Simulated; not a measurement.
# Simulated STM of Ag(110)-(2x1)-Sb surface alloy, part 2 of 3

What would an STM show on Ag(110)-(2x1)-Sb surface alloy at several biases?

Plane-wave DFT, LDA, built-in PAW (the session's first sound run).

So far, work function, upper face (eV): step 2 (relaxation) 4.61.

## 3. Band densities for the images

This step: plane-wave DFT, LDA, built-in PAW; Tersoff-Hamann images.

In the Tersoff-Hamann model the current follows the density of the states between the Fermi level and the bias, at the tip's place. That density is a faint tail, so the mesh is dense, empty bands are added and converged tightly, and narrow windows give the spectrum.

input.yaml

```yaml
crystal:
  lattice:
    - [4.09, 0.0, 0.0]
    - [0.0, 5.7841334701, 0.0]
    - [0.0, 0.0, 23.0841334701]
  atoms:
    - { symbol: Ag, position: [0.0, 0.0, 0.3682182834] }
    - { symbol: Ag, position: [0.0, 0.5, 0.3682182834] }
    - { symbol: Ag, position: [0.5, 0.25, 0.4308601568] }
    - { symbol: Ag, position: [0.5, 0.75, 0.4308601568] }
    - { symbol: Ag, position: [0.0, 0.0, 0.4884381012] }
    - { symbol: Ag, position: [0.0, 0.5, 0.488565537] }
    - { symbol: Ag, position: [0.5, 0.2483475548, 0.5519135846] }
    - { symbol: Ag, position: [0.5, 0.7516524452, 0.5519135846] }
    - { symbol: Ag, position: [0.0, 0.0, 0.6073656136] }
    - { symbol: Sb, position: [0.0, 0.5, 0.6119041176] }
kpoints:
  mp_grid: { grid: [14, 10, 1] }
hamiltonian:
  xc: lda
scf:
  occupations: { method: fermi_dirac, width: 0.05 }
  convergence: { dr2_threshold: 1.0e-09 }
  n_extra_bands: 22
efield:
  axis: 3
  dipole_correction: true
  ramp_position: 0.97
  ramp_width: 0.06
output:
  band_densities:
    - { e_range: [-0.1, 0] }
    - { e_range: [-0.5, 0] }
    - { e_range: [-1.0, 0] }
    - { e_range: [0, 0.1] }
    - { e_range: [0, 0.5] }
    - { e_range: [0, 1.0] }
    - { e_range: [-2.0, -1.8] }
    - { e_range: [-1.8, -1.6] }
    - { e_range: [-1.6, -1.4] }
    - { e_range: [-1.4, -1.2] }
    - { e_range: [-1.2, -1.0] }
    - { e_range: [-1.0, -0.8] }
    - { e_range: [-0.8, -0.6] }
    - { e_range: [-0.6, -0.4] }
    - { e_range: [-0.4, -0.2] }
    - { e_range: [-0.2, 0.0] }
    - { e_range: [0.0, 0.2] }
    - { e_range: [0.2, 0.4] }
    - { e_range: [0.4, 0.6] }
    - { e_range: [0.6, 0.8] }
    - { e_range: [0.8, 1.0] }
    - { e_range: [1.0, 1.2] }
    - { e_range: [1.2, 1.4] }
    - { e_range: [1.4, 1.6] }
    - { e_range: [1.6, 1.8] }
    - { e_range: [1.8, 2.0] }
  band_residual_tolerance: 0.0001
  dos: { projected: true, e_range: [-5, 4] }
  write_potential: true
  write_density: true
  volumetric_format: npy
```

Run with:

```
dft run input.yaml --threads 4 --pin off --max-ram 6144MiB --backend cpu --events-out ev --progress --plain --runs-dir out
```

Numbers of over 12 decimals in the logs are rounded to 6 here.

Output:

```text
[...]
Crystal: 10 atoms, lattice volume = 546.104 Å³
Basis set: ecut = 420 eV, 10691 PW (Γ)
Bands: 115, of which v1, the nominal top of the filled ones, is band 93 counted from 1 (92 counted from 0)
Symmetry: 4 space group operations
[...]
k-points: 48 of 140
[...]
SCF iter   1: F=—  HF=-73455.836806 eV  |F-HF|=—  |Δ(HF+E_count)|=         —  Δρ=6.75e-3  dr2=2.14e-1  ethr=1.77e-3  p=-0.040 e·Å  D=-1.31e-2 V/Å  ΔV_dip=0.30 eV  dr2_dipole=3.36e-3  V_vac-E_F(+/−)=4.77/4.47 eV  ⟨swp⟩=7.8  Hψ=23705  notcnv=0  defer=365
[...]
SCF iter  10: F=-73455.784562 eV  HF=-73455.784562 eV  |F-HF|=3.20e-10  |Δ(HF+E_count)|=   3.16e-9  Δρ=1.86e-7  dr2=2.26e-10  ethr=1.00e-12  p=-0.009 e·Å  D=-2.83e-3 V/Å  ΔV_dip=0.07 eV  dr2_dipole=5.38e-12  V_vac-E_F(+/−)=4.64/4.57 eV  ⟨swp⟩=20.3  Hψ=26273  notcnv=0
SCF 1 converged in 10 iterations: F = -73455.784562 eV  dr2 = 2.26e-10
[...]
SCF converged after 10 iterations
Free energy (F): -73455.784562 eV
[...]
Internal energy: -73455.763604 eV  (E = F + TS)
E sigma→0 (E₀):  -73455.774083 eV
Entropy (-TS):   -0.020958 eV (-2.096 meV/atom)
Fermi energy:    2.260174 eV
Dipole field:    D = -0.002834 V/Å  (p = -0.008553 e·Å, saw-weighted, corrected)
Work function:   Φ+ = 4.6380 eV   Φ− = 4.5726 eV
[...]
--- Band table (eV; the first three rows and the last of 48) ---
  k-point 0: bands = [... 89 lower, 0.5130, 0.6429, 1.8587, 2.1627, 2.3538, 2.6533, 3.7447, 4.2697, ... 18 higher]
  k-point 1: bands = [... 89 lower, 0.0953, 1.1229, 1.4679, 1.9145, 2.7318, 3.0164, 3.6585, 4.3758, ... 18 higher]
  k-point 2: bands = [... 89 lower, -0.1232, 0.4741, 1.7188, 2.2734, 2.9041, 2.9388, 4.4042, 4.5707, ... 18 higher]
  k-point 47: bands = [... 89 lower, 0.4521, 0.7242, 1.3825, 1.5972, 1.9071, 2.1374, 3.5835, 3.9210, ... 18 higher]
--- Band densities, each state counted as filled ---
  window                                       electrons  max residual (eV)  cut levels
  e_range: [-0.1, 0]                            0.128571             3.0e-6           0
  e_range: [-0.5, 0]                            1.757143             3.0e-6           0
  e_range: [-1, 0]                              3.485714             3.0e-6           0
  e_range: [0, 0.1]                             0.328571             1.6e-5           0
  e_range: [0, 0.5]                             1.828571             2.6e-5           0
  e_range: [0, 1]                               3.357143             3.5e-5           0
  e_range: [-2, -1.8]                           0.442857             2.2e-6           0
  e_range: [-1.8, -1.6]                         0.700000             1.9e-6           0
  e_range: [-1.6, -1.4]                         0.685714             1.9e-6           0
  e_range: [-1.4, -1.2]                         0.485714             1.8e-6           0
  e_range: [-1.2, -1]                           0.371429             2.1e-6           0
  e_range: [-1, -0.8]                           0.742857             2.7e-6           0
  e_range: [-0.8, -0.6]                         0.614286             2.4e-6           0
  e_range: [-0.6, -0.4]                         0.785714             2.6e-6           0
  e_range: [-0.4, -0.2]                         0.828571             2.7e-6           0
  e_range: [-0.2, 0]                            0.514286             3.0e-6           0
  e_range: [0, 0.2]                             0.585714             2.6e-5           0
  e_range: [0.2, 0.4]                           0.957143             2.3e-5           0
  e_range: [0.4, 0.6]                           0.542857             2.0e-5           0
  e_range: [0.6, 0.8]                           0.828571             2.8e-5           0
  e_range: [0.8, 1]                             0.442857             3.5e-5           0
  e_range: [1, 1.2]                             0.342857             2.6e-5           0
  e_range: [1.2, 1.4]                           0.714286             2.0e-5           0
  e_range: [1.4, 1.6]                           0.871429             3.0e-5           0
  e_range: [1.6, 1.8]                           0.657143             3.1e-5           0
  e_range: [1.8, 2]                             0.342857             3.4e-5           0
```

Run time: 55 s. Hardware: 4 threads of Intel Xeon 6975P-C (Granite Rapids), shared host; peak memory 3.5 GiB.

Numbers from this step:

```
energy at zero smearing        : -73455.7741 eV
work function, upper face      : 4.638 eV
work function, lower face      : 4.573 eV
dipole along the normal        : -0.008553 e·Å
decay constant at -0.1 V       : 1.252 Å⁻¹
decay constant at -0.5 V       : 1.205 Å⁻¹
decay constant at -1 V         : 1.242 Å⁻¹
decay constant at +0.1 V       : 1.146 Å⁻¹
decay constant at +0.5 V       : 1.118 Å⁻¹
decay constant at +1 V         : 1.103 Å⁻¹
step between the vacuum levels : 0.06542 eV
```

Tip height over the top atom over a1 and a2. Constant current at the density 5.241e-05 e/Å^3, sample bias +0.1 V.

Ten even steps from '0' (2.18 Å) to '9' (2.85 Å):
```
333333333222222222222233333333
333333333222222222222233333333
443333332222111111122223333334
444443332221111111112223334444
555554433221100000112233445555
766665544321100000112344556666
888777655432100000123455677788
999887765432100000123456778899
999988776543210001234567788999
999998876543210001234567889999
999988776543210001234567788999
999887765432100000123456778899
888777655432100000123455677788
766665544321100000112344556666
555554433221100000112233445555
444443332221111111112223334444
443333332222111111122223333334
333333333222222222222233333333
333333333222222222222233333333
333333333322222222222333333333
```
Columns: a1 from 0 to 0.967; rows upwards: a2 from 0 to 0.95.

Tip height over the top atom over a1 and a2. Constant current at the density 1.743e-06 e/Å^3, sample bias +0.1 V.

Ten even steps from '0' (3.89 Å) to '9' (4.18 Å):
```
222221111000000000000011112222
222222111100000000000111122222
333322221100000000000112222333
444433322110000000001122333444
555544432211000000011223444555
666665543321100000112334556666
887776654332111011123345667778
998887765432211111223456778889
999988765543221112234556788999
999988766543221112234566788999
999988765543221112234556788999
998887765432211111223456778889
887776654332111011123345667778
666665543321100000112334556666
555544432211000000011223444555
444433322110000000001122333444
333322221100000000000112222333
222222111100000000000111122222
222221111000000000000011112222
222221111000000000000011112222
```
Columns: a1 from 0 to 0.967; rows upwards: a2 from 0 to 0.95.

Tip height over the top atom over a1 and a2. Constant current at the density 8.813e-04 e/Å^3, sample bias +1 V.

Ten even steps from '0' (2.02 Å) to '9' (2.88 Å):
```
555544433221100000112233444555
555544433221000000012233444555
555544433211000000011233444555
555555443221100000112234455555
666665544322100000122344556666
777776655433211111233455667777
888887766544322222344566778888
999988877655433333455677888999
999998887665443334456678889999
999999887765543334556778899999
999998887665443334456678889999
999988877655433333455677888999
888887766544322222344566778888
777776655433211111233455667777
666665544322100000122344556666
555555443221100000112234455555
555544433211000000011233444555
555544433221000000012233444555
555544433221100000112233444555
555544433221100000112233444555
```
Columns: a1 from 0 to 0.967; rows upwards: a2 from 0 to 0.95.

Tip height over the top atom over a1 and a2. Constant current at the density 4.144e-04 e/Å^3, sample bias -0.5 V.

Values in Å, 12 rows by 16 columns, each cell a mean:
```
2.31 2.29 2.25 2.19 2.10 2.01 1.91 1.83 1.82 1.86 1.95 2.05 2.14 2.22 2.27 2.30
2.37 2.35 2.31 2.24 2.14 2.03 1.92 1.84 1.81 1.87 1.97 2.09 2.19 2.27 2.33 2.36
2.53 2.51 2.47 2.39 2.29 2.17 2.04 1.93 1.91 1.98 2.10 2.23 2.34 2.43 2.49 2.53
2.75 2.73 2.69 2.62 2.52 2.41 2.28 2.18 2.15 2.22 2.34 2.46 2.57 2.65 2.71 2.75
2.88 2.87 2.82 2.76 2.67 2.56 2.44 2.35 2.32 2.39 2.50 2.61 2.71 2.79 2.85 2.88
2.94 2.93 2.89 2.82 2.74 2.63 2.52 2.43 2.40 2.47 2.57 2.68 2.78 2.85 2.91 2.94
2.92 2.90 2.86 2.79 2.71 2.60 2.48 2.39 2.37 2.43 2.54 2.65 2.75 2.83 2.88 2.91
2.81 2.79 2.75 2.68 2.59 2.47 2.35 2.25 2.22 2.29 2.41 2.53 2.63 2.71 2.77 2.80
2.64 2.62 2.57 2.50 2.40 2.27 2.14 2.04 2.01 2.08 2.20 2.33 2.45 2.53 2.59 2.63
2.42 2.40 2.35 2.28 2.18 2.07 1.95 1.85 1.83 1.89 2.00 2.12 2.23 2.32 2.38 2.41
2.32 2.30 2.26 2.20 2.11 2.01 1.91 1.83 1.81 1.86 1.95 2.06 2.15 2.23 2.28 2.31
2.30 2.29 2.25 2.19 2.11 2.01 1.92 1.84 1.83 1.87 1.96 2.06 2.15 2.22 2.27 2.30
```
Columns: a1 from 0 to 0.967; rows upwards: a2 from 0 to 0.95.

Density over a1 and a2. Constant height 4 Å over the top atom, sample bias -0.1 V.

Ten even steps from '0' (0.14 × 1e-7 e/Å³) to '9' (7.00 × 1e-7 e/Å³):
```
444433322110000000001122333444
554443332211110001111223334445
555554433322211111222333445555
666655544433333333333444555666
777766665555444444455556666777
888777777666666666666677777788
888888888877777777777888888888
999999999988888888888999999999
999999999999999999999999999999
999999999999999999999999999999
999999999999999999999999999999
999999999988888888888999999999
888888888877777777777888888888
888777777666666666666677777788
777766665555444444455556666777
666655544433333333333444555666
555554433322211111222333445555
554443332211110001111223334445
444433322110000000001122333444
444433222110000000001122233444
```
Columns: a1 from 0 to 0.967; rows upwards: a2 from 0 to 0.95.

Local density of states 4 A over the top atom against energy, zero at the Fermi level; values in e/(Å³ eV):

| energy (eV) | mean over the cell | over Sb (atom 10) | over Ag (atom 9) |
| --- | --- | --- | --- |
| -1.90 | 4.6e-6 | 8.2e-6 | 4.2e-6 |
| -1.70 | 8.5e-6 | 1.3e-5 | 9.0e-6 |
| -1.50 | 8.2e-6 | 1.4e-5 | 8.9e-6 |
| -1.30 | 8.6e-6 | 1.3e-5 | 9.2e-6 |
| -1.10 | 4.5e-6 | 9.2e-6 | 3.8e-6 |
| -0.90 | 1.5e-5 | 1.8e-5 | 2.0e-5 |
| -0.70 | 1.5e-5 | 1.9e-5 | 1.9e-5 |
| -0.50 | 1.7e-5 | 3.7e-5 | 1.3e-5 |
| -0.30 | 2.6e-5 | 5.5e-5 | 1.6e-5 |
| -0.10 | 2.1e-5 | 4.7e-5 | 1.1e-5 |
| -0.05 | 4.3e-6 | 6.9e-6 | 3.3e-6 |
| 0.05 | 1.7e-5 | 2.7e-5 | 1.6e-5 |
| 0.10 | 1.2e-5 | 2.1e-5 | 9.9e-6 |
| 0.30 | 4.9e-5 | 9.2e-5 | 2.8e-5 |
| 0.50 | 3.4e-5 | 6.0e-5 | 2.5e-5 |
| 0.70 | 5.3e-5 | 7.9e-5 | 5.9e-5 |
| 0.90 | 2.5e-5 | 3.7e-5 | 3.2e-5 |
| 1.10 | 1.2e-5 | 1.4e-5 | 2.1e-5 |
| 1.30 | 4.0e-5 | 4.9e-5 | 5.5e-5 |
| 1.50 | 5.4e-5 | 6.2e-5 | 8.6e-5 |
| 1.70 | 6.9e-5 | 4.5e-5 | 1.1e-4 |
| 1.90 | 3.4e-5 | 1.1e-5 | 7.2e-5 |

States from 0 to 1 eV. Planar mean of the window's density against height over the top atom:

| height over the top atom (Å) | planar mean of the window's density (e/Å³) |
| --- | --- |
| 1.50 | 0.00608 |
| 1.75 | 0.00389 |
| 2.00 | 0.00242 |
| 2.25 | 0.00147 |
| 2.50 | 8.8e-4 |
| 2.75 | 5.2e-4 |
| 3.00 | 3.1e-4 |
| 3.25 | 1.8e-4 |
| 3.50 | 1.0e-4 |
| 3.75 | 6.0e-5 |
| 4.00 | 3.5e-5 |
| 4.25 | 2.0e-5 |
| 4.50 | 1.1e-5 |
| 4.75 | 6.5e-6 |
| 5.00 | 3.7e-6 |
| 5.25 | 2.1e-6 |
| 5.50 | 1.2e-6 |
| 5.75 | 7.0e-7 |
| 6.00 | 4.0e-7 |
| 6.25 | 2.3e-7 |
| 6.50 | 1.3e-7 |
| 6.75 | 7.4e-8 |
| 7.00 | 4.2e-8 |

Projected DOS per atom over height of the atomic layer and energy from the Fermi level. Layers: Ag2 Ag2 Ag2 Ag2 AgSb from below.

Ten even steps from '_' (0.05 states/eV) to '@' (4.89 states/eV), each cell a mean:
```
__________
__________
__________
__________
__________
__________
__________
__________
________..
__________
________..
________..
__________
________..
________..
__________
----::....
@@%%++==::
%%++++++==
%%--====++
##++++++==
**##**##--
```
Columns: height of the atomic layer (Å) from 8.5 to 14.1; rows upwards: energy from the Fermi level (eV) from -4.97 to 3.92.

Band density in the cb plane at fractional x = 0.000, with atoms of Ag and Sb within 0.2 Å of it.

Ten steps, logarithmic in the rise over the least value, from '0' (0.00 × 1e-3 Å⁻³) to '9' (4.94 × 1e-3 Å⁻³), each cell a mean:
```
01133467634447875311379854321000000000000000
01234544444545556420357544321000000000000000
01235665555556666531244444321000000000000000
01235666666666776532356655421000000000000000
01235665555556666544567765431100000000000000
01234554445544556556776655431100000000000000
00123468634446886467768744431100000000000000
00122368734447886367768844431100000000000000
01134556644546765557766555431100000000000000
01235655455555556555677665431100000000000000
01235666665666676543466665421000000000000000
01235666655666676531245554321000000000000000
01235654455555556520245434321000000000000000
01234546534446766421369744321000000000000000
00123368733436985201379844321000000000000000
```
Columns run along c (16.0 Å, from fractional 0.26 to 0.96 of the cell), rows up along b (5.8 Å). Atoms in or near the plane, at fractional coordinates: Ag at (0.37, 0.00), Ag at (0.37, 0.50), Ag at (0.49, 0.00), Ag at (0.49, 0.50), Ag at (0.61, 0.00), Sb at (0.61, 0.50).

Band density in the cb plane at fractional x = 0.000, with atoms of Ag and Sb within 0.2 Å of it.

Values in units of 1e-2 Å⁻³, 8 rows by 16 columns, each cell a mean:
```
0.3 1.4 1.6 0.6 0.8 2.2 0.6 1.1 2.5 0.5 0.1 0.0 0.0 0.0 0.0 0.0
0.2 0.9 0.9 0.5 0.4 0.4 0.3 0.6 0.8 0.5 0.1 0.0 0.0 0.0 0.0 0.0
0.2 0.7 0.8 0.5 0.5 0.5 0.4 1.4 1.6 1.4 0.2 0.0 0.0 0.0 0.0 0.0
0.2 1.0 2.7 0.8 1.5 4.0 1.1 2.2 2.2 2.7 0.4 0.0 0.0 0.0 0.0 0.0
0.2 0.9 1.9 0.6 1.1 2.5 0.8 2.1 1.8 2.4 0.3 0.0 0.0 0.0 0.0 0.0
0.2 0.7 0.8 0.5 0.4 0.4 0.4 1.0 1.4 1.0 0.2 0.0 0.0 0.0 0.0 0.0
0.2 1.0 0.9 0.5 0.4 0.5 0.3 0.6 0.9 0.4 0.1 0.0 0.0 0.0 0.0 0.0
0.3 1.5 2.5 0.8 1.1 3.7 0.8 1.5 3.4 0.6 0.1 0.0 0.0 0.0 0.0 0.0
```
Columns run along c (16.0 Å, from fractional 0.26 to 0.96 of the cell), rows up along b (5.8 Å). Atoms in or near the plane, at fractional coordinates: Ag at (0.37, 0.00), Ag at (0.37, 0.50), Ag at (0.49, 0.00), Ag at (0.49, 0.50), Ag at (0.61, 0.00), Sb at (0.61, 0.50).

Band density in the cb plane at fractional x = 0.000, with atoms of Ag and Sb within 0.2 Å of it.

Values in units of 1e-2 Å⁻³, 8 rows by 16 columns, each cell a mean:
```
0.4 2.5 4.0 1.4 1.9 5.2 1.5 2.9 6.7 1.4 0.2 0.0 0.0 0.0 0.0 0.0
0.3 1.5 1.7 1.0 0.8 0.9 0.7 1.1 1.8 1.1 0.2 0.0 0.0 0.0 0.0 0.0
0.2 1.1 1.6 1.0 0.7 1.2 1.1 2.7 3.5 2.5 0.4 0.0 0.0 0.0 0.0 0.0
0.2 1.2 4.5 1.2 2.2 8.4 2.1 4.2 4.2 4.5 0.6 0.0 0.0 0.0 0.0 0.0
0.2 1.2 3.2 1.0 1.6 5.4 1.8 4.0 3.6 4.1 0.5 0.0 0.0 0.0 0.0 0.0
0.2 1.1 1.6 1.0 0.7 1.0 0.9 2.0 3.1 1.9 0.3 0.0 0.0 0.0 0.0 0.0
0.3 1.7 1.7 1.0 0.9 1.2 0.8 1.2 2.0 1.0 0.2 0.0 0.0 0.0 0.0 0.0
0.5 2.8 6.2 1.9 2.5 8.3 2.0 4.1 9.0 1.7 0.2 0.0 0.0 0.0 0.0 0.0
```
Columns run along c (16.0 Å, from fractional 0.26 to 0.96 of the cell), rows up along b (5.8 Å). Atoms in or near the plane, at fractional coordinates: Ag at (0.37, 0.00), Ag at (0.37, 0.50), Ag at (0.49, 0.00), Ag at (0.49, 0.50), Ag at (0.61, 0.00), Sb at (0.61, 0.50).

By hand: a state at energy E under a flat barrier decays with κ = 0.512 √(barrier in eV) Å⁻¹. For the window at +0.1 V the mean barrier is 4.64 − (+0.05) = 4.59 eV, so κ = 1.10 Å⁻¹ for states at the zone centre; the fit gives 1.15 Å⁻¹. It is larger, as for states with momentum along the surface, which decay faster.

Over the biases and setpoints the corrugation runs from 0.29 to 2.2 Å.

## 4. A changed input

A run with a changed input: it repeats the earlier run that gave the images with kpoints.mp_grid.grid from [14, 10, 1] to [4, 3, 1]; its output block differs too.

input.yaml, the sections that differ from step 3:

```yaml
kpoints:
  mp_grid: { grid: [4, 3, 1] }
output:
  band_densities: [{ e_range: [-0.5, 0] }, { e_range: [0, 0.5] }]
  write_potential: true
  write_density: true
  volumetric_format: npy
# crystal, hamiltonian, scf, efield: as in step 3
```

Output:

```text
[...]
Crystal: 10 atoms, lattice volume = 546.104 Å³
Basis set: ecut = 420 eV, 10691 PW (Γ)
Bands: 115, of which v1, the nominal top of the filled ones, is band 93 counted from 1 (92 counted from 0)
Symmetry: 4 space group operations
[...]
k-points: 6 of 12
[...]
SCF iter   1: F=—  HF=-73455.953945 eV  |F-HF|=—  |Δ(HF+E_count)|=         —  Δρ=6.83e-3  dr2=2.24e-1  ethr=1.77e-3  p=-0.040 e·Å  D=-1.31e-2 V/Å  ΔV_dip=0.30 eV  dr2_dipole=3.56e-3  V_vac-E_F(+/−)=4.74/4.43 eV  ⟨swp⟩=8.5  Hψ=3058  notcnv=0  defer=29
[...]
SCF iter  10: F=-73455.901011 eV  HF=-73455.901011 eV  |F-HF|=2.18e-10  |Δ(HF+E_count)|=   1.75e-9  Δρ=1.98e-7  dr2=1.87e-10  ethr=1.00e-12  p=-0.003 e·Å  D=-1.01e-3 V/Å  ΔV_dip=0.02 eV  dr2_dipole=1.36e-12  V_vac-E_F(+/−)=4.64/4.62 eV  ⟨swp⟩=33.8  Hψ=3016  notcnv=0
the search or the solves at the SCF's close seem to have found levels that the self-consistency loop had missed (the run counts 1). By its estimate they hold under 1e-12 electrons; where the run keeps them, the occupations were computed again with them
SCF 1 converged in 10 iterations: F = -73455.901011 eV  dr2 = 1.87e-10
[...]
SCF converged after 10 iterations
Free energy (F): -73455.901011 eV
[...]
Internal energy: -73455.882656 eV  (E = F + TS)
E sigma→0 (E₀):  -73455.891833 eV
Entropy (-TS):   -0.018355 eV (-1.835 meV/atom)
Fermi energy:    2.254997 eV
Dipole field:    D = -0.001006 V/Å  (p = -0.003037 e·Å, saw-weighted, corrected)
Work function:   Φ+ = 4.6429 eV   Φ− = 4.6196 eV
[...]
--- Band table (eV; the first three rows and the last of 6) ---
  k-point 0: bands = [... 89 lower, 0.4779, 0.6128, 1.8428, 2.1145, 2.2997, 2.6095, 3.7226, 4.2558, ... 18 higher]
  k-point 1: bands = [... 89 lower, -0.6050, 0.0001, 1.4797, 2.4892, 3.2452, 3.6786, 4.4858, 5.1739, ... 18 higher]
  k-point 2: bands = [... 89 lower, 0.5137, 0.6467, 1.2153, 1.9009, 2.7110, 2.7873, 3.0520, 4.4487, ... 18 higher]
  k-point 5: bands = [... 89 lower, 0.5544, 0.6585, 1.2034, 1.3319, 2.0608, 2.6709, 3.2217, 3.7379, ... 18 higher]
--- Band densities, each state counted as filled ---
  window                                       electrons  max residual (eV)  cut levels
  e_range: [-0.5, 0]                            1.833333             2.8e-6           0
  e_range: [0, 0.5]                             1.500000             2.0e-5           0
```

It took 6.7 s on 4 threads; peak memory 1.6 GiB.

| quantity | this run | earlier run | difference |
| --- | --- | --- | --- |
| work function, upper face (eV) | 4.643 | 4.638 | 0.0048 |
| work function, lower face (eV) | 4.620 | 4.573 | 0.047 |
| dipole along the normal (e·Å) | -0.003037 | -0.008553 | 0.0055 |
| decay constant at -0.5 V (Å⁻¹) | 1.258 | 1.205 | 0.052 |
| decay constant at +0.5 V (Å⁻¹) | 1.095 | 1.118 | -0.023 |
| corrugation at +0.5 V, setpoint from 2.5 Å (Å) | 0.7557 | 0.8645 | -0.11 |

What moves beyond 0.01 in its unit (for the dipole 0.5 % and 5e-5 e·Å, for corrugations under 0.1 Å a tenth of their size): dipole along the normal (+0.00552 e·Å), corrugation at +0.5 V, setpoint from 2.5 Å (-0.109 Å), decay constant at -0.5 V (+0.0525 Å⁻¹), work function, lower face (+0.047 eV) and decay constant at +0.5 V (-0.0233 Å⁻¹).

The change shows in the results, which are not taken further.

(Continued in part 3 of 3.)

[Logs are printed without paths, hosts, clocks, repeated set-up lines and the standing remarks that a program may print on its own settings, such as how far it seeks lower states.]

[Hosts, paths, dates, database ids (printed as entryN), source tags and the programs' standing remarks are cut or masked in the printed files.]
